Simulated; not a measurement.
# A ladder of settings on glassy CaAl2SiO6 (160 atoms), part 2 of 4

One fixed geometry of glassy CaAl2SiO6 (160 atoms) is solved on a ladder of settings. A setting counts as converged where the r.m.s. difference of forces stays under 1 % of the r.m.s. force.

Kohn-Sham DFT, PBE, PAW (set soft_2), plane waves.

The cell: 32 Al, 16 Ca, 96 O and 16 Si. The quench rate of 20 K/ps is many orders above laboratory rates. The starting topology of bonds comes from the classical model. Only the Γ point is sampled, in a cell whose shortest periodic width is 13 Å.

So far. Step 3 (Support functions high): Forces differ from the reference by 0.65 meV/Å r.m.s., 0.053 % of their size, well within a tolerance of 1 %; the energy by -4.5 meV/atom. It took 6.4 min and 20 cycles; the reference's time can't be set against it, since the two runs asked for unlike analyses. The two runs also began from different starting densities, which bears on cycles and time.

**4. Spin polarised**

Spin is switched on, but no starting moments are typed.

This step: Kohn-Sham DFT, PBE, PAW (set soft_2), plane waves.

The input, input.yaml:

```yaml
crystal:
  lattice:
    - [12.5986, 0.0, 0.0]
    - [0.0, 12.5986, 0.0]
    - [0.0, 0.0, 12.5986]
  atoms:
    [... the 160 atom lines of step 2 ...]
kpoints:
  mp_grid: { grid: [1, 1, 1] }
hamiltonian:
  xc: pbe
scf:
  occupations: { method: fermi_dirac, width: 0.05 }
  lower_state_search: "off"
output:
  forces: true
  stress: true
  populations: true
  dos:
    method: { smearing: { sigma: 0.1 } }
    de: 0.1
    projected: { site_lists: { Al: [Al], Ca: [Ca], O: [O], Si: [Si] } }
  eigenvalues: true
magnetization:
  spin_polarized: true
```

The run is started by

```sh
$ dft run input.yaml --threads 16 --pin off --max-ram 31232MiB --backend cpu --events-out ev --progress --plain --runs-dir out
```

Numbers of over 12 decimals in the logs are rounded to 6 here.

Output:

```text
[...]
Crystal: 160 atoms, lattice volume = 1999.709 Å³
Basis set: ecut = 420 eV, 39127 PW (Γ), exchange–correlation on 180×180×180 points (8 copies of the dense FFT grid, shifted against one another)
Bands: 608, of which v1, the nominal top of the filled ones, is band 448 counted from 1 (447 counted from 0)
Symmetry: 1 space group operations
[...]
k-points: 1
[...]
SCF iter   1: F=—  HF=-111215.451483 eV  |F-HF|=—  |Δ(HF+E_count)|=         —  Δρ=4.92e-2 (↑4.92e-2 ↓4.92e-2)  dr2=2.78e2  dr2_m=0.00e0  M=0.000 μB ∫|m|=0.000 μB  β_m=0.30  ethr=3.10e-3  ⟨swp⟩=7.0  Hψ=2921  notcnv=0  defer=124
[...]
spin=Collinear: Kerker preconditioning applied to the charge; magnetization (m = ρ↑ − ρ↓) channel mixes plain (no charge-response kernel on spin).
SCF iter   2: F=—  HF=-111172.268907 eV  |F-HF|=—  |Δ(HF+E_count)|=    4.32e1  Δρ=3.07e-2 (↑3.07e-2 ↓3.07e-2)  dr2=1.33e2  dr2_m=0.00e0  M=0.000 μB ∫|m|=0.000 μB  β_m=0.52  ethr=3.10e-3  ⟨swp⟩=3.0  Hψ=1164  notcnv=0  defer=141
[...]
spin=Collinear: Resta preconditioning applied to the charge; magnetization (m = ρ↑ − ρ↓) channel mixes plain (no charge-response kernel on spin).
SCF iter   3: F=—  HF=-111136.936843 eV  |F-HF|=—  |Δ(HF+E_count)|=    3.53e1  Δρ=2.27e-2 (↑2.27e-2 ↓2.27e-2)  dr2=9.57e1  dr2_m=0.00e0  M=0.000 μB ∫|m|=0.000 μB  β_m=0.53  ethr=3.10e-3  ⟨swp⟩=4.0  Hψ=1658  notcnv=0  defer=147
SCF iter   4: F=—  HF=-111130.197689 eV  |F-HF|=—  |Δ(HF+E_count)|=    6.74e0  Δρ=8.71e-3 (↑8.71e-3 ↓8.71e-3)  dr2=1.09e1  dr2_m=0.00e0  M=0.000 μB ∫|m|=0.000 μB  β_m=0.58  ethr=3.10e-3  ⟨swp⟩=4.0  Hψ=1130  notcnv=0  defer=147
[...]
SCF iter  16: F=—  HF=-111127.628465 eV  |F-HF|=—  |Δ(HF+E_count)|=   8.09e-7  Δρ=1.86e-6 (↑1.86e-6 ↓1.86e-6)  dr2=2.88e-7  dr2_m=0.00e0  M=0.000 μB ∫|m|=0.000 μB  β_m=0.79  ethr=2.06e-10  ⟨swp⟩=2.0  Hψ=760  notcnv=0  defer=151
SCF iter  17: F=-111127.628465 eV  HF=-111127.628465 eV  |F-HF|=2.99e-8  |Δ(HF+E_count)|=   1.03e-7  Δρ=1.09e-6 (↑1.09e-6 ↓1.09e-6)  dr2=8.53e-8  dr2_m=0.00e0  M=0.000 μB ∫|m|=0.000 μB  ethr=1.12e-11  ⟨swp⟩=16.0  Hψ=3530  notcnv=0
SCF 1 converged in 17 iterations: F = -111127.628465 eV  dr2 = 8.53e-8
[...]
SCF converged after 17 iterations
Magnetization: 0.0000 μB (448.0000 up, 448.0000 down)
Absolute magnetization: 0.0000 μB (∫|ρ↑−ρ↓|)
[...]
Per-site moments (μB) at R_I (Å): [(0.0, 0.701504), (0.0, 0.685230), (0.0, 0.689096), (0.0, 0.696258), (0.0, 0.709769), (0.0, 0.701741), (0.0, 0.691340), (0.0, 0.721102), [...]
Free energy (F): -111127.628465 eV
[...]
Internal energy: -111127.628465 eV  (E = F + TS)
E sigma→0 (E₀):  -111127.628465 eV
Fermi energy:    7.009518 eV
[...]
Σ components = -111127.628465   (vs F -111127.628465, Δ=0.00e0)
--- Forces (eV/Å), atoms counted from 1 ---
  atom   1  Al    -1.38173794    -0.28977702    -0.67379980
  atom   2  Al     0.20016695    -1.41789607     1.76768818
  atom   3  Al    -0.29522050    -0.48946790     1.57986985
  atom   4  Al    -2.79744861     0.22729025     0.92083387
[...]
atom 160  Si     0.46918181     1.49103634     0.96277567
  max |Σ_I F_I| component: 8.58e-5 eV/Å
--- Stress (GPa, compression-positive) ---
        7.776228       1.498761       1.891828
        1.498759       6.483008      -1.227024
        1.891821      -1.227016       2.308555
  P = ⅓ Tr σ = 5.5226 GPa (55.226 kbar)
--- Band table (eV) ---
[...]
--- Löwdin populations: 160 sites ---
  site symbol       q [e]    m [muB]
     0     Al      1.7091     0.0000
     1     Al      1.6907     0.0000
     2     Al      1.7382     0.0000
[...]
159     Si      2.2779     0.0000
  spilling = 0.011976 (of n_electrons = 896.000000)
```

Run time: 26 s. Hardware: 16 threads of Arm Neoverse V2, shared host; peak memory 5.3 GiB; 6.2 min of CPU time.

The program notes that spin was on with no starting moments.

Keys that differ from the reference: magnetization.spin_polarized = true and scf.lower_state_search = "off".

Forces differ from the reference by 0.017 meV/Å r.m.s., 0.0014 % of their size. It took 26 s and 17 cycles; the reference's time can't be set against it, since the two runs asked for unlike analyses. The run ended on the unpolarised solution; from a start without moments that doesn't show that none is preferred.

The run gave:

* free energy: -111127.6285 eV
* free energy per atom: -694.5477 eV/atom
* SCF cycles: 17
* pressure: 5.523 GPa
* r.m.s. force component: 1.234 eV/Å
* longest force: 5.445 eV/Å
* Fermi energy: 7.01 eV
* gap (highest filled to lowest empty level): 3.131 eV
* spilling of the projection: 0.01198

Length of the force by element and coordination:

| element | coordination | atoms | mean length of the force (eV/Å) | spread | least | most |
| --- | --- | --- | --- | --- | --- | --- |
| Al | all | 32 | 1.99 | 0.696 | 0.722 | 3.86 |
| Al | 4 | 27 | 2.00 | 0.711 | 0.722 | 3.86 |
| Al | 5 | 2 | 1.35 | 0.490 | 0.857 | 1.84 |
| Al | 6 | 3 | 2.26 | 0.325 | 1.94 | 2.70 |
| Ca | all | 16 | 1.07 | 0.344 | 0.444 | 1.78 |
| Ca | 5 | 3 | 0.883 | 0.0988 | 0.743 | 0.955 |
| Ca | 6 | 12 | 1.14 | 0.369 | 0.444 | 1.78 |
| Ca | 7 | 1 | 0.809 | 0 | 0.809 | 0.809 |
| O | all | 96 | 1.84 | 0.902 | 0.286 | 5.44 |
| O | 2 | 17 | 1.99 | 0.748 | 0.633 | 3.60 |
| O | 3 | 56 | 1.77 | 0.896 | 0.514 | 5.44 |
| O | 4 | 23 | 1.87 | 1.00 | 0.286 | 4.68 |
| Si | all | 16 | 2.97 | 1.29 | 0.786 | 5.28 |

Löwdin charges by element and coordination (they lack the spilled electrons, 0.067 e an atom on average):

| element | coordination | atoms | mean charge (e) | spread | least | most |
| --- | --- | --- | --- | --- | --- | --- |
| Al | all | 32 | 1.28 | 0.0506 | 1.18 | 1.38 |
| Al | 4 | 27 | 1.28 | 0.0537 | 1.18 | 1.38 |
| Al | 5 | 2 | 1.30 | 0.0308 | 1.27 | 1.33 |
| Al | 6 | 3 | 1.26 | 0.0115 | 1.25 | 1.28 |
| Ca | all | 16 | 1.80 | 0.0151 | 1.77 | 1.82 |
| Ca | 5 | 3 | 1.80 | 0.0069 | 1.79 | 1.81 |
| Ca | 6 | 12 | 1.80 | 0.0168 | 1.77 | 1.82 |
| Ca | 7 | 1 | 1.81 | 0 | 1.81 | 1.81 |
| O | all | 96 | -0.899 | 0.0787 | -1.14 | -0.787 |
| O | 2 | 17 | -0.843 | 0.0265 | -0.915 | -0.787 |
| O | 3 | 56 | -0.892 | 0.0687 | -1.09 | -0.793 |
| O | 4 | 23 | -0.959 | 0.0882 | -1.14 | -0.816 |
| Si | all | 16 | 1.71 | 0.0252 | 1.67 | 1.75 |

States in the cell by windows of 1 eV, zero at the Fermi level; the larger projections on atomic orbitals stand beside the total:

| from (eV) | to (eV) | total up | total down | O p | Al p |
| --- | --- | --- | --- | --- | --- |
| -10 | -9 | 7.8 | 7.8 | 11.0 | 0.4 |
| -9 | -8 | 16.2 | 16.2 | 24.4 | 1.1 |
| -8 | -7 | 25.7 | 25.7 | 40.0 | 3.0 |
| -7 | -6 | 32.9 | 32.9 | 53.0 | 5.2 |
| -6 | -5 | 47.9 | 47.9 | 82.5 | 5.3 |
| -5 | -4 | 52.0 | 52.0 | 94.4 | 3.5 |
| -4 | -3 | 56.8 | 56.8 | 106.5 | 2.1 |
| -3 | -2 | 35.5 | 35.5 | 67.5 | 1.0 |
| -2 | -1 | 8.0 | 8.0 | 15.2 | 0.3 |
| -1 | 1 | 0.0 | 0.0 | 0.0 | 0.0 |
| 1 | 2 | 1.0 | 1.0 | 0.1 | 0.1 |
| 2 | 3 | 6.9 | 6.9 | 1.0 | 1.6 |
| 3 | 4 | 25.2 | 25.2 | 2.9 | 5.5 |
| 4 | 5 | 38.1 | 38.1 | 4.0 | 8.6 |

Between -26 and -10 eV lie 299 more states.

The levels nearest the highest filled one (over half full), pooled over k-points and spins:

| level less the highest filled one (eV) | occupation |
| --- | --- |
| -0.0826 | 1 |
| -0.0826 | 1 |
| -0.0317 | 1 |
| -0.0317 | 1 |
| 0 | 1 |
| 0 | 1 |
| 3.13 | 0 |
| 3.13 | 0 |
| 3.73 | 0 |
| 3.73 | 0 |
| 3.94 | 0 |
| 3.94 | 0 |

**5. Cutoff 350 eV**

The basis is cut, and this run measures the price in accuracy. It goes from 420 to 350 eV.

input.yaml, the sections that differ from step 4:

```yaml
scf:
  occupations: { method: fermi_dirac, width: 0.05 }
output:
  forces: true
  stress: true
  populations: intrinsic
  dos:
    method: { smearing: { sigma: 0.15 } }
    de: 0.1
    projected: { site_lists: { Al: [Al], Ca: [Ca], O: [O], Si: [Si] } }
  eigenvalues: true
basis:
  ecutwfc: "350 eV"
# crystal, kpoints, hamiltonian: as in step 4
# magnetization: removed
```

Output:

```text
Warning: basis.ecutwfc = 350 eV is below the records' recommended 420 eV, and the density's cutoff is lower with it unless basis.ecutrho_ratio is high enough to keep the records' density cutoff: compare with a run at a higher cutoff
[...]
Crystal: 160 atoms, lattice volume = 1999.709 Å³
Basis set: ecut = 350 eV, 29711 PW (Γ), exchange–correlation on 160×160×160 points (8 copies of the dense FFT grid, shifted against one another)
Bands: 608, of which v1, the nominal top of the filled ones, is band 448 counted from 1 (447 counted from 0)
Symmetry: 1 space group operations
[...]
k-points: 1
[...]
SCF iter   1: F=—  HF=-111119.003304 eV  |F-HF|=—  |Δ(HF+E_count)|=         —  Δρ=5.44e-3  dr2=2.00e-1  ethr=1.77e-3  ⟨swp⟩=6.0  Hψ=2666  notcnv=0  defer=140
[...]
SCF iter   9: F=—  HF=-111119.093516 eV  |F-HF|=—  |Δ(HF+E_count)|=   6.21e-7  Δρ=3.60e-6  dr2=2.32e-7  ethr=1.25e-10  ⟨swp⟩=2.0  Hψ=773  notcnv=0  defer=151
SCF iter  10: F=-111119.093516 eV  HF=-111119.093516 eV  |F-HF|=1.58e-8  |Δ(HF+E_count)|=   2.26e-8  Δρ=1.38e-6  dr2=3.66e-8  ethr=1.12e-11  ⟨swp⟩=18.0  Hψ=4048  notcnv=0
SCF 1 converged in 10 iterations: F = -111119.093516 eV  dr2 = 3.66e-8
[...]
SCF converged after 10 iterations
Free energy (F): -111119.093516 eV
[...]
Internal energy: -111119.093516 eV  (E = F + TS)
E sigma→0 (E₀):  -111119.093516 eV
Fermi energy:    7.006280 eV
[...]
Σ components = -111119.093516   (vs F -111119.093516, Δ=0.00e0)
--- Forces (eV/Å), atoms counted from 1 ---
  atom   1  Al    -1.38419425    -0.27876419    -0.67378833
  atom   2  Al     0.19274258    -1.41510736     1.77733176
  atom   3  Al    -0.30304303    -0.48668444     1.58655411
  atom   4  Al    -2.80684051     0.23371440     0.91937224
[...]
atom 160  Si     0.47426411     1.49777730     0.96215825
  max |Σ_I F_I| component: 4.80e-4 eV/Å
--- Stress (GPa, compression-positive) ---
        7.684163       1.502929       1.905405
        1.502926       6.390472      -1.220254
        1.905398      -1.220247       2.213714
  P = ⅓ Tr σ = 5.4294 GPa (54.294 kbar)
--- Band table (eV) ---
[...]
--- intrinsic populations: 160 sites ---
  site symbol       q [e]
     0     Al      1.7143
     1     Al      1.6980
     2     Al      1.7439
[...]
159     Si      2.2884
  spilling = 0.000000 (of n_electrons = 896.000000)
```

Elapsed: 13 s, on 16 threads; peak memory 2.8 GiB; 3.2 min of CPU time.

The program notes that the cutoff lies under the one recommended for these potentials.

Forces differ from the reference by 8.0 meV/Å r.m.s., 0.65 % of their size, within a tolerance of 1 %; the energy by +53 meV/atom, the pressure by -0.093 GPa and the gap by -0.008 eV.

**6. Support functions low**

With localised support functions most steps grow linearly with size, though the diagonalisation grows faster unless the density matrix is cut; this run measures error and cost at this size.

This step: Kohn-Sham DFT, PBE, PAW (set soft_2), localised support functions (low).

input.yaml, the sections that differ from step 5:

```yaml
scf:
  occupations: { method: fermi_dirac, width: 0.05 }
  eigensolver: { kind: { support_functions: { accuracy: low } } }
  max_iter: 150
output:
  forces: true
  stress: true
  populations: true
  dos:
    method: { smearing: { sigma: 0.1 } }
    de: 0.1
    projected: { site_lists: { Al: [Al], Ca: [Ca], O: [O], Si: [Si] } }
  eigenvalues: true
# crystal, kpoints, hamiltonian: as in step 5
# basis: removed
```

Output:

```text
[...]
Crystal: 160 atoms, lattice volume = 1999.709 Å³
Basis set: ecut = 420 eV, 39127 PW (Γ), exchange–correlation on 180×180×180 points (8 copies of the dense FFT grid, shifted against one another)
Bands: 538, of which v1, the nominal top of the filled ones, is band 448 counted from 1 (447 counted from 0)
Symmetry: 1 space group operations
k-points: 1
[...]
SCF iter   1: F=—  HF=-111102.252098 eV  |F-HF|=—  |Δ(HF+E_count)|=         —  Δρ=1.07e-1  dr2=2.62e2  ethr=1.00e-1
[...]
SCF iter  12: F=—  HF=-111128.260849 eV  |F-HF|=—  |Δ(HF+E_count)|=   7.57e-3  Δρ=5.11e-5  dr2=8.16e-5  ethr=3.00e-8  κ⁻¹=4.2e-5(r=7)
SCF iter  13: F=-111128.271768 eV  HF=-111128.271769 eV  |F-HF|=3.80e-7  |Δ(HF+E_count)|=   1.09e-2  Δρ=2.09e-5  dr2=1.08e-5  ethr=9.11e-9
SCF 1 converged in 13 iterations: F = -111128.336188 eV  dr2 = 1.08e-5
[...]
SCF converged after 13 iterations
[...]
Free energy (F): -111128.336188 eV
[...]
Internal energy: -111128.336188 eV  (E = F + TS)
E sigma→0 (E₀):  -111128.336188 eV
Fermi energy:    7.009820 eV
[...]
Σ components = -111128.336188   (vs F -111128.336188, Δ=0.00e0)
--- Forces (eV/Å), atoms counted from 1 ---
  atom   1  Al    -1.38259278    -0.28908488    -0.67335826
  atom   2  Al     0.20015292    -1.41699031     1.76992050
  atom   3  Al    -0.29658058    -0.48850820     1.57982101
  atom   4  Al    -2.79840639     0.22828001     0.92090566
[...]
atom 160  Si     0.46962590     1.49123825     0.96325758
  max |Σ_I F_I| component: 4.23e-3 eV/Å
--- Stress (GPa, compression-positive) ---
        7.783224       1.499238       1.892153
        1.499235       6.488690      -1.226706
        1.892147      -1.226698       2.313664
  P = ⅓ Tr σ = 5.5285 GPa (55.285 kbar)
--- Band table (eV) ---
[...]
--- Löwdin populations: 160 sites ---
  site symbol       q [e]
     0     Al      1.7095
     1     Al      1.6912
     2     Al      1.7386
[...]
159     Si      2.2784
  spilling = 0.012012 (of n_electrons = 896.000000)
[...]
```

Wall time 57 s (16 threads); peak memory 4.8 GiB.

Keys that differ from the reference: support_functions.accuracy = "low" and scf.max_iter = 150.

Forces differ from the reference by 0.88 meV/Å r.m.s., 0.071 % of their size, well within a tolerance of 1 %; the energy by -4.4 meV/atom. It took 57 s and 13 cycles; the reference's time can't be set against it, since the two runs asked for unlike analyses. The two runs also began from different starting densities, which bears on cycles and time.

**7. Norm-conserving potentials (1240 eV)**

The potentials are swapped, which tests an error that a higher cutoff doesn't remove. Both sets freeze the same number of core electrons. Besides, the cutoff goes from 420 to 1240 eV.

This step: Kohn-Sham DFT, PBE, norm-conserving pseudopotentials, plane waves.

input.yaml: that of step 6 with these lines changed.

```diff
@@ -11,6 +11,5 @@
   xc: pbe
+  pseudopotentials: { kind: nc }
 scf:
   occupations: { method: fermi_dirac, width: 0.05 }
-  eigensolver: { kind: { support_functions: { accuracy: low } } }
-  max_iter: 150
 output:
```

Output:

```text
[...]
Crystal: 160 atoms, lattice volume = 1999.709 Å³
Basis set: ecut = 1240 eV, 198173 PW (Γ), exchange–correlation on 300×300×300 points (8 copies of the dense FFT grid, shifted against one another)
Bands: 608, of which v1, the nominal top of the filled ones, is band 448 counted from 1 (447 counted from 0)
Symmetry: 1 space group operations
[...]
k-points: 1
[...]
SCF iter   1: F=—  HF=-68918.969527 eV  |F-HF|=—  |Δ(HF+E_count)|=         —  Δρ=1.02e-1  dr2=2.77e2  ethr=3.10e-3  ⟨swp⟩=13.0  Hψ=3674  notcnv=0  defer=139
[...]
SCF iter  13: F=—  HF=-68827.416171 eV  |F-HF|=—  |Δ(HF+E_count)|=   3.37e-7  Δρ=3.57e-6  dr2=2.66e-7  ethr=3.68e-10  ⟨swp⟩=3.0  Hψ=841  notcnv=0  defer=151
SCF iter  14: F=-68827.416172 eV  HF=-68827.416172 eV  |F-HF|=4.73e-9  |Δ(HF+E_count)|=   1.97e-7  Δρ=1.87e-6  dr2=6.50e-8  ethr=1.12e-11  ⟨swp⟩=20.0  Hψ=4566  notcnv=0
SCF 1 converged in 14 iterations: F = -68827.416172 eV  dr2 = 6.50e-8
SCF converged after 14 iterations
Free energy (F): -68827.416172 eV
[...]
Internal energy: -68827.416172 eV  (E = F + TS)
E sigma→0 (E₀):  -68827.416172 eV
Fermi energy:    7.013670 eV
[...]
Σ components = -68827.416172   (vs F -68827.416172, Δ=0.00e0)
--- Forces (eV/Å), atoms counted from 1 ---
  atom   1  Al    -1.36214346    -0.27896118    -0.65130316
  atom   2  Al     0.19101174    -1.41583900     1.77586547
  atom   3  Al    -0.30571336    -0.48767745     1.58193752
  atom   4  Al    -2.79311456     0.22140878     0.91467245
[...]
atom 160  Si     0.47778917     1.51401860     0.96155391
  max |Σ_I F_I| component: 4.86e-5 eV/Å
--- Stress (GPa, compression-positive) ---
        7.720583       1.529596       1.904106
        1.529596       6.420623      -1.229744
        1.904106      -1.229744       2.208971
  P = ⅓ Tr σ = 5.4501 GPa (54.501 kbar)
--- Band table (eV) ---
[...]
--- Löwdin populations: 160 sites ---
  site symbol       q [e]
     0     Al      1.7421
     1     Al      1.7234
     2     Al      1.7755
[...]
159     Si      2.2320
  spilling = 0.011754 (of n_electrons = 896.000000)
```

Run time: 81 s. Hardware: 16 threads; peak memory 13 GiB; 21 min of CPU time.

Forces differ from the reference by 14 meV/Å r.m.s., 1.1 % of their size; the pressure by -0.073 GPa. It took 81 s and 14 cycles; the reference's time can't be set against it, since the two runs asked for unlike analyses.

**8. Cutoff 250 eV**

The basis is cut, and this run measures the price in accuracy. It goes from 420 to 250 eV.

This step: Kohn-Sham DFT, PBE, PAW (set soft_2), plane waves.

input.yaml, the sections that differ from step 7:

```yaml
hamiltonian:
  xc: pbe
output:
  forces: true
  stress: true
  populations: true
  dos:
    method: { smearing: { sigma: 0.08 } }
    de: 0.1
    projected: { site_lists: { Al: [Al], Ca: [Ca], O: [O], Si: [Si] } }
  eigenvalues: true
basis:
  ecutwfc: "250 eV"
# crystal, kpoints, scf: as in step 7
```

Output:

```text
[...]
Crystal: 160 atoms, lattice volume = 1999.709 Å³
Basis set: ecut = 250 eV, 17845 PW (Γ), exchange–correlation on 144×144×144 points (8 copies of the dense FFT grid, shifted against one another)
Bands: 608, of which v1, the nominal top of the filled ones, is band 448 counted from 1 (447 counted from 0)
Symmetry: 1 space group operations
[...]
k-points: 1
[...]
SCF iter   1: F=—  HF=-110942.855145 eV  |F-HF|=—  |Δ(HF+E_count)|=         —  Δρ=5.25e-2  dr2=1.77e1  ethr=1.77e-3  ⟨swp⟩=6.0  Hψ=2663  notcnv=0  defer=140
[...]
SCF iter  11: F=-110939.159423 eV  HF=-110939.159423 eV  |F-HF|=1.56e-8  |Δ(HF+E_count)|=   1.04e-8  Δρ=1.72e-6  dr2=5.01e-8  ethr=1.12e-11  ⟨swp⟩=17.0  Hψ=4035  notcnv=0
SCF 1 converged in 11 iterations: F = -110939.159423 eV  dr2 = 5.01e-8
[...]
SCF converged after 11 iterations
Free energy (F): -110939.159423 eV
[...]
Internal energy: -110939.159423 eV  (E = F + TS)
E sigma→0 (E₀):  -110939.159423 eV
Fermi energy:    6.973705 eV
[...]
--- Forces (eV/Å), atoms counted from 1 ---
  atom   1  Al    -1.39209701    -0.38232164    -0.62898523
  atom   2  Al     0.32034314    -1.52772444     1.96676790
  atom   3  Al    -0.37249902    -0.52019129     1.60716527
  atom   4  Al    -2.82294581     0.20195846     0.94015897
  atom   5  Al     0.00388678     1.07581887    -1.56888167
  atom   6  Al    -1.00070569     1.10294764     2.05053018
  atom   7  Al     1.25673649    -1.09986267    -3.58745971
  atom   8  Al     0.31752494     0.51294069     1.56603326
  atom   9  Al     0.72560073     1.17562739     0.00713077
  atom  10  Al    -2.18206540    -0.89434861    -1.49275403
  atom  11  Al     0.96952296     0.22517081     0.59751074
  atom  12  Al    -0.40443480    -2.26844620    -1.39267787
  atom  13  Al     1.18105562    -1.82467254     1.87053251
  atom  14  Al     0.58617378    -1.05762439    -0.10101046
[...]
atom 159  Si    -1.14308147     0.68132342    -3.14037733
  atom 160  Si     0.46060769     1.19280739     1.00255410
  max |Σ_I F_I| component: 9.85e-4 eV/Å
--- Stress (GPa, compression-positive) ---
       10.625531       1.605574       1.793928
        1.605572       9.194508      -1.163932
        1.793918      -1.163923       4.972752
  P = ⅓ Tr σ = 8.2643 GPa (82.643 kbar)
--- Band table (eV) ---
[...]
--- Löwdin populations: 160 sites ---
  site symbol       q [e]
     0     Al      1.6706
     1     Al      1.6538
     2     Al      1.6975
[...]
159     Si      2.2439
  spilling = 0.010436 (of n_electrons = 896.000000)
```

Elapsed: 10 s, on 16 threads; peak memory 1.9 GiB.

Forces differ from the reference by 138 meV/Å r.m.s., 11 % of their size, far over a tolerance of 1 %; the energy by +1178 meV/atom, the pressure by +2.7 GPa and the gap by -0.089 eV. The setting is coarser than the default on purpose.

(Continued in part 3 of 4.)

[Logs are printed without paths, hosts, clocks, repeated set-up lines and the standing remarks that a program may print on its own settings, such as how far it seeks lower states.]

[Hosts, paths, dates, database ids (printed as entryN), source tags and the programs' standing remarks are cut or masked in the printed files.]
